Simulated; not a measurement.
How much does Al in W(100), 2x2 scatter?. The cell holds 72 atoms: 71 W and 1 Al. Its edges and angles: a = 6.330 Å, b = 6.330 Å, c = 28.483 Å, α = 90.0°, β = 90.0°, γ = 90.0°. It derives from W. Regions: lead, 40 atoms (40 W); scattering region, 32 atoms (31 W and 1 Al). The structure is stacked along c, and the current runs across the ab planes. The calculation used plane-wave DFT, PBE, PAW files; relaxation with the lead's layers held; PAW set soft_1 (and 2 further levels or steps), with cutoff 420 eV, 4×4×1 k-mesh, Fermi-Dirac occupations, smearing width 0.1 eV, face W(100), defect Al, site substitutional, lateral cell 2x2, PAW set soft 1 in one of its runs. The share of channels that pass, rigid is 0.628 and the area resistance, rigid is 0.586 fΩ m². The resistivity per at.% from the area resistance, times 3/4, rigid is 11.1 µΩ cm, the share of channels that pass, relaxed is 0.629 and the area resistance, relaxed is 0.587 fΩ m². The resistivity per at.% from the area resistance, times 3/4, relaxed is 11.1 µΩ cm. It took 3 runs, 36 min in all on 4 threads of Arm Neoverse V1, shared host (the runs of this entry). The plane of defects adds 0.59 fΩ m². Scaled to one atomic per cent that is 15 µΩ cm as it stands and 11 with the factor 3/4 for isotropic scattering on a spherical Fermi surface; with the reflection in place of the resistance taken as linear in the density it would be 7.0. These are rough estimates of the dilute value, not bounds. One Al in each 2x2 cell reflects 37 % of the lead's channels. This run has no spin polarisation although its electron count is odd. The program's warnings: slots ram shed and symmetry narrowed by constraints. Spin-orbit coupling is left out, which matters for W.

[Hosts, paths, dates, database ids (printed as entryN), source tags and the programs' standing remarks are cut or masked in the printed files.]
